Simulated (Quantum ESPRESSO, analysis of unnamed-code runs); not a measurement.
## AlP (F-43m):Be_Al (−1), modes by finite differences (Quantum ESPRESSO)

Aim: the highest vibrational modes at Be_Al in AlP (F-43m), charge −1, from forces under small displacements. Model: a cell of 64 host atoms with 1 Al taken out and 1 Be put in.

Method: Quantum ESPRESSO plane-wave DFT, PBE, GBRV 1.5 PBE potentials; relaxation and finite-displacement force constants of a defect supercell, in Quantum ESPRESSO 7.5.

## 1. Set-up

The cell holds 64 atoms: 31 Al, 32 P and 1 Be. Its edges and angles: a = 11.011 Å, b = 11.011 Å, c = 11.011 Å, α = 90.0°, β = 90.0°, γ = 90.0°. It derives from AlP. Nearest the centre at fractional (0.500, 0.500, 0.500): Be57 at 0.01 Å, P53 at 2.37 Å, P31 at 2.38 Å, P46 at 2.40 Å, P8 at 2.42 Å, Al27 at 3.87 Å, Al60 at 3.87 Å, Al44 at 3.88 Å. The cell carries charge −1.

The host's cell was relaxed beforehand at this level; the supercell's shortest repeat is 11.0 Å, and it is sampled at the zone centre.

## 2. Relaxation

Harmonic modes want a structure without forces; the start is slightly displaced and has no symmetry.

Input file pw.in:

```
&CONTROL
  calculation = 'relax'
  prefix = 'pwscf'
  outdir = './tmp'
  pseudo_dir = './pseudo'
  tprnfor = .true.
  disk_io = 'low'
  nstep = 90
  forc_conv_thr = 0.00047
  etot_conv_thr = 0.0001
/
&SYSTEM
  ibrav = 0
  A = 11.01144307
  nat = 64
  ntyp = 3
  ecutwfc = 45
  ecutrho = 360
  nbnd = 137
  occupations = 'smearing'
  smearing = 'fd'
  degauss = 0.00073499
  tot_charge = -1
  nosym = .true.
/
&ELECTRONS
  conv_thr = 6d-08
  electron_maxstep = 100
  mixing_beta = 0.5
/
&IONS
  ion_dynamics = 'bfgs'
/
ATOMIC_SPECIES
Al    26.9815 al_pbe_v1.uspp.F.UPF
P     30.9738 p_pbe_v1.5.uspp.F.UPF
Be     9.0122 be_pbe_v1.4.uspp.F.UPF
CELL_PARAMETERS alat
   1.0000000001    0.0000000000    0.0000000000
   0.0000000000    0.0000000000   -1.0000000001
   0.0000000000    1.0000000001    0.0000000000
ATOMIC_POSITIONS alat
Al     0.0007210843    0.0006093991    0.0015032620
Al    -0.0010430488    0.2505399124   -0.2507073467
Al     0.2519856109    0.2485729237   -0.0018359078
Al     0.2493710323    0.0011556975   -0.2501596053
P      0.1256281145    0.3776491841   -0.1249201481
P      0.1243700605    0.1236939561   -0.3770958842
P      0.3738134965    0.1238389492   -0.1260272269
P      0.3714416488    0.3737899468   -0.3744395462
Al    -0.0015978518    0.5007884963   -0.0014773110
Al    -0.0004727794    0.7499032911   -0.2492012810
Al     0.2475971439    0.7507897516    0.0007939348
Al     0.2510711947    0.4982340812   -0.2508069380
P      0.1255509244    0.8753379645   -0.1269447043
P      0.1264724004    0.6250761833   -0.3744978023
P      0.3757841798    0.6233984187   -0.1266553987
P      0.3748604786    0.8763679093   -0.3761235878
Al    -0.0025709970    0.0007367873   -0.5013917974
Al    -0.0008435701    0.2495456056   -0.7474199879
Al     0.2512147393    0.2494401937   -0.4985648747
Al     0.2500896743    0.0005489994   -0.7512825975
P      0.1250421921    0.3765391847   -0.6260111343
P      0.1242201821    0.1258662705   -0.8770848134
P      0.3742293170    0.1231970315   -0.6238725050
P      0.3748412675    0.3745081523   -0.8764618381
Al    -0.0003209155    0.4987331942   -0.5000874681
Al    -0.0001613591    0.7524424561   -0.7519224398
Al     0.2515136433    0.7483322400   -0.5013498369
Al     0.2511808324    0.5014945120   -0.7514372394
P      0.1252496859    0.8732869336   -0.6248652655
P      0.1223927487    0.6258740411   -0.8732201829
P      0.3770027171    0.6251966703   -0.6261152374
P      0.3746648832    0.8758369551   -0.8758207527
Al     0.5017775054    0.0008801983    0.0002283033
Al     0.5012270420    0.2501039526   -0.2494268066
Al     0.7502470464    0.2503376688   -0.0003238310
Al     0.7471379904   -0.0009084776   -0.2511660166
P      0.6252860701    0.3728067312   -0.1258280052
P      0.6249785528    0.1255002676   -0.3751434334
P      0.8759147920    0.1224491433   -0.1272498580
P      0.8751905883    0.3736445879   -0.3753680076
Al     0.4979601835    0.4998433543    0.0010320388
Al     0.5015843517    0.7505881210   -0.2513511296
Al     0.7507513088    0.7499740218    0.0003807875
Al     0.7489281938    0.5013894913   -0.2508374249
P      0.6238162900    0.8759484678   -0.1246411039
P      0.6278147937    0.6236655297   -0.3735686692
P      0.8740793752    0.6245098677   -0.1253800256
P      0.8746185257    0.8745219650   -0.3750202559
Al     0.5024850921   -0.0030708225   -0.5007279493
Al     0.4986638747    0.2509455625   -0.7493673205
Al     0.7514018091    0.2505550763   -0.5012035741
Al     0.7505556522   -0.0000019543   -0.7456394780
P      0.6248882667    0.3750970674   -0.6236063871
P      0.6247637425    0.1271738917   -0.8774968652
P      0.8743615972    0.1246131415   -0.6263193671
P      0.8748318495    0.3720506676   -0.8740812287
Be     0.4992809582    0.5001437724   -0.4992602757
Al     0.4985178907    0.7511383928   -0.7502460898
Al     0.7504387398    0.7500801183   -0.4983103714
Al     0.7485655167    0.4984699857   -0.7485104582
P      0.6233940775    0.8721277307   -0.6257740209
P      0.6261016366    0.6285744213   -0.8765076116
P      0.8751514908    0.6243863034   -0.6246089470
P      0.8723053795    0.8741836810   -0.8758705690
K_POINTS gamma
```

Started as:

```console
OMP_NUM_THREADS=1 mpirun -n 4 pw.x -in pw.in > pw.out
```

The program printed:

```text
[shortened: banners, details of potentials and solvers, and blank lines are left out]
     gamma-point specific algorithms are used
     bravais-lattice index     =            0
     lattice parameter (alat)  =      20.8086  a.u.
     unit-cell volume          =    9010.0938 (a.u.)^3
     number of atoms/cell      =           64
     number of atomic types    =            3
     number of electrons       =       258.00
     number of Kohn-Sham states=          137
     kinetic-energy cutoff     =      45.0000  Ry
     charge density cutoff     =     360.0000  Ry
     scf convergence threshold =      6.0E-08
     mixing beta               =       0.5000
     number of iterations used =            8  plain     mixing
     energy convergence thresh.=      1.0E-04
     force convergence thresh. =      4.7E-04
     Exchange-correlation=  SLA  PW   PBX  PBC
                           (   1   4   3   4   0   0   0)
     nstep                     =           90
     crystal axes: (cart. coord. in units of alat)
               a(1) = (   1.000000   0.000000   0.000000 )
               a(2) = (   0.000000   0.000000  -1.000000 )
               a(3) = (   0.000000   1.000000   0.000000 )
     PseudoPot. # 1 for Al read from file:
     al_pbe_v1.uspp.F.UPF
     Pseudo is Ultrasoft + core correction, Zval =  3.0
[...]
PseudoPot. # 2 for P  read from file:
     p_pbe_v1.5.uspp.F.UPF
     Pseudo is Ultrasoft + core correction, Zval =  5.0
[...]
PseudoPot. # 3 for Be read from file:
     be_pbe_v1.4.uspp.F.UPF
     Pseudo is Ultrasoft, Zval =  4.0
[...]
atomic species   valence    mass     pseudopotential
     Al                3.00    26.98150     Al( 1.00)
     P                 5.00    30.97380     P ( 1.00)
     Be                4.00     9.01220     Be( 1.00)
     No symmetry found
     site n.     atom                  positions (alat units)
         1        Al     tau(   1) = (   0.0007211   0.0006094   0.0015033  )
         2        Al     tau(   2) = (  -0.0010430   0.2505399  -0.2507073  )
         3        Al     tau(   3) = (   0.2519856   0.2485729  -0.0018359  )
         4        Al     tau(   4) = (   0.2493710   0.0011557  -0.2501596  )
[...]
number of k points=     1  Fermi-Dirac smearing, width (Ry)=  0.0007
                       cart. coord. in units 2pi/alat
        k(    1) = (   0.0000000   0.0000000   0.0000000), wk =   2.0000000
     Dense  grid:   519643 G-vectors     FFT dimensions: ( 125, 125, 125)
     Smooth grid:   183911 G-vectors     FFT dimensions: (  90,  90,  90)
     starting charge     256.9183, renormalised to     258.0000
     Self-consistent Calculation
     iteration #  1     ecut=    45.00 Ry     beta= 0.50
     total energy              =    -734.46127112 Ry
     estimated scf accuracy    <       2.98407813 Ry
     iteration #  2     ecut=    45.00 Ry     beta= 0.50
     total energy              =    -734.93115363 Ry
     estimated scf accuracy    <       0.31568592 Ry
     iteration #  3     ecut=    45.00 Ry     beta= 0.50
     total energy              =    -734.94528438 Ry
     estimated scf accuracy    <       0.10290040 Ry
[...]
estimated scf accuracy    <       0.00000038 Ry
[... 96 further cycles ...]
     iteration #  5     ecut=    45.00 Ry     beta= 0.50
     total energy              =    -735.00450015 Ry
     estimated scf accuracy    <          5.7E-09 Ry
     iteration #  6     ecut=    45.00 Ry     beta= 0.50
     total energy              =    -735.00450015 Ry
     estimated scf accuracy    <          7.1E-10 Ry
     iteration #  7     ecut=    45.00 Ry     beta= 0.50
     End of self-consistent calculation
          k = 0.0000 0.0000 0.0000 ( 22981 PWs)   bands (ev):
   -94.1556  -6.6155  -5.7759  -5.7758  -5.7581  -5.7578  -5.7576  -5.7063
    -5.1282  -5.1279  -5.1275  -5.1237  -5.1234  -5.1220  -5.1218  -5.1217
    -5.1002  -5.0995  -5.0990  -5.0916  -4.9304  -4.9302  -4.9298  -4.8193
    -4.3812  -4.3807  -4.3803  -4.3195  -4.3192  -4.3190  -4.1832  -4.1825
[...]
7.4361
     the Fermi energy is     5.9456 ev
!    total energy              =    -735.00450015 Ry
     estimated scf accuracy    <          3.2E-10 Ry
     smearing contrib. (-TS)   =       0.00000000 Ry
     internal energy E=F+TS    =    -735.00450015 Ry
     The total energy is F=E-TS. E is the sum of the following terms:
     one-electron contribution =      80.44612274 Ry
     hartree contribution      =      68.96127071 Ry
     xc contribution           =    -328.53532591 Ry
     ewald contribution        =    -555.87656769 Ry
     convergence has been achieved in   7 iterations
     Forces acting on atoms (cartesian axes, Ry/au):
     atom    1 type  1   force =    -0.00004052    0.00014578    0.00011035
     atom    2 type  1   force =     0.00005185    0.00004384    0.00014270
     atom    3 type  1   force =    -0.00012541   -0.00005371    0.00002031
     atom    4 type  1   force =    -0.00000527    0.00028537    0.00015044
[...]
Total force =     0.002959     Total SCF correction =     0.000037
     Energy error            =      1.6E-05 Ry
     Gradient error          =      5.9E-04 Ry/Bohr
     number of scf cycles    =  13
     number of bfgs steps    =  12
     energy             old  =    -735.0044841029 Ry
     energy             new  =    -735.0045001469 Ry
     CASE: energy            _new < energy            _old
     new trust radius        =       0.0025716124 bohr
     new conv_thr            =       0.0000000006 Ry
ATOMIC_POSITIONS (alat)
Al              -0.0001397249       -0.0000220005       -0.0002448913
Al              -0.0000328589        0.2503776364       -0.2507753141
Al               0.2503728686        0.2505045330       -0.0004707267
Al               0.2503170666       -0.0001330333       -0.2510180825
[...]
Self-consistent Calculation
     iteration #  1     ecut=    45.00 Ry     beta= 0.50
     total energy              =    -735.00451569 Ry
     estimated scf accuracy    <       0.00000462 Ry
     iteration #  2     ecut=    45.00 Ry     beta= 0.50
     total energy              =    -735.00451645 Ry
     estimated scf accuracy    <       0.00000178 Ry
     iteration #  3     ecut=    45.00 Ry     beta= 0.50
     total energy              =    -735.00451683 Ry
     estimated scf accuracy    <       0.00000032 Ry
[...]
estimated scf accuracy    <       0.00000006 Ry
     iteration #  5     ecut=    45.00 Ry     beta= 0.50
     total energy              =    -735.00451696 Ry
     estimated scf accuracy    <          5.6E-09 Ry
     iteration #  6     ecut=    45.00 Ry     beta= 0.50
     total energy              =    -735.00451696 Ry
     estimated scf accuracy    <          1.3E-09 Ry
     iteration #  7     ecut=    45.00 Ry     beta= 0.50
     End of self-consistent calculation
          k = 0.0000 0.0000 0.0000 ( 22981 PWs)   bands (ev):
   -94.1536  -6.6154  -5.7771  -5.7769  -5.7578  -5.7575  -5.7574  -5.7045
    -5.1282  -5.1282  -5.1277  -5.1248  -5.1246  -5.1230  -5.1227  -5.1226
    -5.0986  -5.0984  -5.0979  -5.0910  -4.9305  -4.9301  -4.9297  -4.8188
    -4.3805  -4.3804  -4.3802  -4.3201  -4.3200  -4.3198  -4.1824  -4.1817
[...]
7.4360
     the Fermi energy is     5.9456 ev
!    total energy              =    -735.00451696 Ry
     estimated scf accuracy    <          1.7E-10 Ry
     smearing contrib. (-TS)   =       0.00000000 Ry
     internal energy E=F+TS    =    -735.00451696 Ry
     The total energy is F=E-TS. E is the sum of the following terms:
     one-electron contribution =      80.44149470 Ry
     hartree contribution      =      68.96375785 Ry
     xc contribution           =    -328.53527995 Ry
     ewald contribution        =    -555.87448955 Ry
     convergence has been achieved in   7 iterations
     Forces acting on atoms (cartesian axes, Ry/au):
     atom    1 type  1   force =     0.00006711    0.00008097   -0.00000420
     atom    2 type  1   force =    -0.00013585   -0.00003535    0.00010330
     atom    3 type  1   force =    -0.00003145   -0.00019252    0.00000677
     atom    4 type  1   force =    -0.00005984    0.00014349    0.00032919
[...]
Total force =     0.002267     Total SCF correction =     0.000023
     Energy error            =      1.7E-05 Ry
     Gradient error          =      4.6E-04 Ry/Bohr
     bfgs converged in  14 scf cycles and  13 bfgs steps
     (criteria: energy <  1.0E-04 Ry, force <  4.7E-04 Ry/Bohr)
     End of BFGS Geometry Optimization
     Final energy             =    -735.0045169608 Ry
Begin final coordinates
ATOMIC_POSITIONS (alat)
Al              -0.0001397249       -0.0000220005       -0.0002448913
Al              -0.0000328589        0.2503776364       -0.2507753141
Al               0.2503728686        0.2505045330       -0.0004707267
Al               0.2503170666       -0.0001330333       -0.2510180825
[...]
End final coordinates
   JOB DONE.
```

Run time: 9.8 min. Hardware: 4 MPI ranks of Arm Neoverse V2, shared host; peak memory 2.9 GiB.

Step by step:

| step | energy less that of the first step (eV) |
| --- | --- |
| 0 | 0.0000 |
| 1 | -0.1888 |
| 2 | -0.3280 |
| 3 | -0.4537 |
| 4 | -0.5206 |
| 5 | -0.5385 |
| 6 | -0.5614 |
| 7 | -0.5725 |
| 8 | -0.5740 |
| 9 | -0.5755 |
| 10 | -0.5768 |
| 11 | -0.5772 |
| 12 | -0.5774 |
| 13 | -0.5776 |

The atoms that moved most (Å):

| atom | dx | dy | dz | length |
| --- | --- | --- | --- | --- |
| P8 | 0.120 | 0.094 | -0.090 | 0.177 |
| P46 | -0.116 | -0.071 | -0.098 | 0.168 |
| P31 | 0.060 | -0.087 | 0.090 | 0.139 |
| P53 | -0.085 | 0.081 | 0.067 | 0.135 |
| Al34 | -0.037 | 0.037 | -0.051 | 0.073 |
| Al59 | -0.048 | -0.048 | 0.002 | 0.068 |
| Al51 | -0.056 | 0.034 | -0.012 | 0.067 |
| Al58 | -0.008 | -0.054 | 0.038 | 0.067 |

From the first step to the last the energy fell by 0.578 eV, and the largest move was 0.18 Å (P8).

## 3. Displaced atoms

Forces at +u and −u give one row of force constants by a central difference; the threshold is tighter, since small differences of forces are read.

5 atoms, the light atom and those nearest to it (P8, P31, P46, P53 and Be57) are moved by ±0.015 Å along x, y and z, one at a time: 30 runs. The first:

Input file pw.in:

```
&CONTROL
  calculation = 'scf'
  prefix = 'pwscf'
  outdir = './tmp'
  pseudo_dir = './pseudo'
  tprnfor = .true.
  disk_io = 'low'
/
&SYSTEM
  ibrav = 0
  A = 11.01144307
  nat = 64
  ntyp = 3
  ecutwfc = 45
  ecutrho = 360
  nbnd = 137
  occupations = 'smearing'
  smearing = 'fd'
  degauss = 0.00073499
  tot_charge = -1
  nosym = .true.
/
&ELECTRONS
  conv_thr = 1d-09
  electron_maxstep = 100
  mixing_beta = 0.5
  startingpot = 'file'
  startingwfc = 'file'
/
ATOMIC_SPECIES
Al    26.9815 al_pbe_v1.uspp.F.UPF
P     30.9738 p_pbe_v1.5.uspp.F.UPF
Be     9.0122 be_pbe_v1.4.uspp.F.UPF
CELL_PARAMETERS alat
   1.0000000001    0.0000000000    0.0000000000
   0.0000000000    0.0000000000   -1.0000000001
   0.0000000000    1.0000000001    0.0000000000
ATOMIC_POSITIONS alat
Al    -0.0001397249   -0.0000220005   -0.0002448913
Al    -0.0000328589    0.2503776364   -0.2507753141
[... 5 atom lines left out ...]
P      0.3836878798    0.3822964165   -0.3825996339
[... 22 atom lines left out ...]
P      0.3824941396    0.6173048674   -0.6179403707
[... 14 atom lines left out ...]
P      0.6172464698    0.6172402460   -0.3825049313
[... 6 atom lines left out ...]
P      0.6172128315    0.3824400569   -0.6174919084
[... 3 atom lines left out ...]
Be     0.4997005038    0.4998727893   -0.5000643676
[... 1 atom line left out ...]
Al     0.7461069685    0.7457393160   -0.4981300146
[... 4 atom lines left out ...]
P      0.8746220743    0.8750751003   -0.8751481267
K_POINTS gamma
```

The program printed:

```text
[shortened: banners, details of potentials and solvers, and blank lines are left out]
[banner, memory and clock lines left out]
     gamma-point specific algorithms are used
     bravais-lattice index     =            0
     lattice parameter (alat)  =      20.8086  a.u.
     unit-cell volume          =    9010.0938 (a.u.)^3
     number of atoms/cell      =           64
     number of atomic types    =            3
     number of electrons       =       258.00
     number of Kohn-Sham states=          137
     kinetic-energy cutoff     =      45.0000  Ry
     charge density cutoff     =     360.0000  Ry
     scf convergence threshold =      1.0E-09
     mixing beta               =       0.5000
     number of iterations used =            8  plain     mixing
     Exchange-correlation=  SLA  PW   PBX  PBC
                           (   1   4   3   4   0   0   0)
     crystal axes: (cart. coord. in units of alat)
               a(1) = (   1.000000   0.000000   0.000000 )
[...]
The initial density is read from file :
     ./tmp/pwscf.save/charge-density
     Self-consistent Calculation
     iteration #  1     ecut=    45.00 Ry     beta= 0.50
     total energy              =    -735.00188994 Ry
     estimated scf accuracy    <       0.00723137 Ry
     iteration #  2     ecut=    45.00 Ry     beta= 0.50
[...]
total energy              =    -735.00442612 Ry
     estimated scf accuracy    <          1.4E-09 Ry
     iteration # 11     ecut=    45.00 Ry     beta= 0.50
[...]
k = 0.0000 0.0000 0.0000 ( 22981 PWs)   bands (ev):
   -94.1412  -6.6154  -5.7774  -5.7768  -5.7577  -5.7576  -5.7569  -5.7046
[...]
the Fermi energy is     5.9461 ev
!    total energy              =    -735.00442612 Ry
     estimated scf accuracy    <          9.0E-10 Ry
[...]
convergence has been achieved in  11 iterations
     Forces acting on atoms (cartesian axes, Ry/au):
     atom    1 type  1   force =     0.00004266    0.00009049   -0.00001340
[...]
Total force =     0.007955     Total SCF correction =     0.000059
```

Elapsed: 49 s, on 4 MPI ranks; peak memory 1.8 GiB.

Force on Be57 when it is itself moved (eV/Å):

| move | Fx | Fy | Fz |
| --- | --- | --- | --- |
| −x | 0.1050 | -0.0008 | -0.0008 |
| +x | -0.0968 | -0.0009 | -0.0006 |
| −y | 0.0041 | 0.1001 | -0.0007 |
| +y | 0.0040 | -0.1019 | -0.0007 |
| −z | 0.0039 | -0.0008 | 0.1004 |
| +z | 0.0042 | -0.0009 | -0.1017 |

The 30 runs took 25 min together.

## 4. The modes

The force constants among the moved atoms are symmetrised, corrected on the diagonal by the sum over all atoms, weighted by the masses and diagonalised.

Frequencies (cm⁻¹): 231, 231, 232, 306, 306, 306, 308, 324, 324, 324, 325, 325, 480, 480, 480.

The highest, neighbours within 1.3 cm⁻¹ together:

| mode (cm⁻¹) | modes | mostly on | share |
| --- | --- | --- | --- |
| 480 | 3 | Be57 | 0.84 |
| 324 | 5 | 4 P atoms | 1.00 |
| 308 | 1 | 4 P atoms | 1.00 |
| 306 | 3 | 4 P atoms | 1.00 |

## 5. Outcome

| Property | Result |
| --- | --- |
| atoms displaced | 5 |
| highest modes | 480 (3 modes), 324 (5 modes), 308, 306 (3 modes) cm⁻¹ |
| highest mode lies on | Be57, share 0.84 |

**Reading.** The highest mode lies at 480 cm⁻¹, with a share of 0.84 on Be57. In the relaxed cell the nearest neighbours of Be57 are P53 at 2.24 Å, P8 at 2.24 Å and P46 at 2.24 Å. The host's spectrum isn't part of this session; modes inside it are discrete here only because the other atoms are held. The runs told in this session's steps took 35 min of wall time together, on 4 MPI ranks. Limits: harmonic modes at zero temperature, one cell at the zone centre, and PBE's own bond lengths, which move frequencies by a few per cent; hydrogen in a bridge or a short hydrogen bond is strongly anharmonic, and modes on the outer displaced atoms depend on the cut.

[Logs are printed without paths, hosts, clocks, repeated set-up lines and the standing remarks that a program may print on its own settings, such as how far it seeks lower states.]

[Hosts, paths, dates, database ids (printed as entryN), source tags and the programs' standing remarks are cut or masked in the printed files.]
